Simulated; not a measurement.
Rows from a G0W0 calculation on In2S3 (alpha (ferroelectric) quintuple layer) (G0W0 on PBE, plane waves, PAW; PAW set soft_1; 6×6×1 mesh, 94 empty bands, screening to 19.5 eV, PAW set soft_1 files), in eV. Spin-orbit coupling is left out.

```
row                      k  band   start       Σx  Σc at the solution      Vxc
  A  (0.000, 0.167, 0.000)    c2  -3.072  -10.405              -2.900  -14.681
  B                      Γ    c1  -5.172  -10.104              -2.357  -13.558
  C                      Γ    c2  -3.708  -10.010              -2.763  -14.012
  D  (0.000, 0.167, 0.000)    c1  -4.341  -10.581              -2.596  -14.476
  E  (0.000, 0.167, 0.000)    v1  -6.335  -18.442               2.533  -15.788
  F                      Γ    v1  -6.411  -18.603               2.514  -15.968
```

**Question.** Work out each quasiparticle level and how far it moved.

The quasiparticle equation reads E = start + Σx + Σc(E) − Vxc.

```
row  E (eV)  shift (eV)
  A  -1.695      +1.377
  B  -4.076      +1.096
  C  -2.469      +1.239
  D  -3.043      +1.298
  E  -6.456      −0.121
  F  -6.532      −0.121
```

The gap over the computed points goes from 1.16 eV to 2.38 eV.

Limits: not at the basis limit; coarse mesh for a sheet; no spin-orbit coupling.

Cost of the run (G0W0, PBE, In2S3, 5 atoms, k-mesh 6×6×1, cutoff 420 eV, 94 empty bands, screening cutoff 19.5 eV, contour deformation): 34 s of wall time on 4 threads of Arm Neoverse V2, shared host.

[Paths, hosts, dates, memory and timing lines, banners, echoed tables and standing remarks are left out of the program output.]

[Logs are printed without paths, hosts, clocks, repeated set-up lines and the standing remarks that a program may print on its own settings, such as how far it seeks lower states.]

[Runs of the session that timed out or met a known fault of the program may be left out.]

[Cells called generated may have been cut or substituted from an entry of the Crystallography Open Database or the Materials Project.]

[Hosts, paths, dates, database ids (printed as entryN), source tags and the programs' standing remarks are cut or masked in the printed files.]
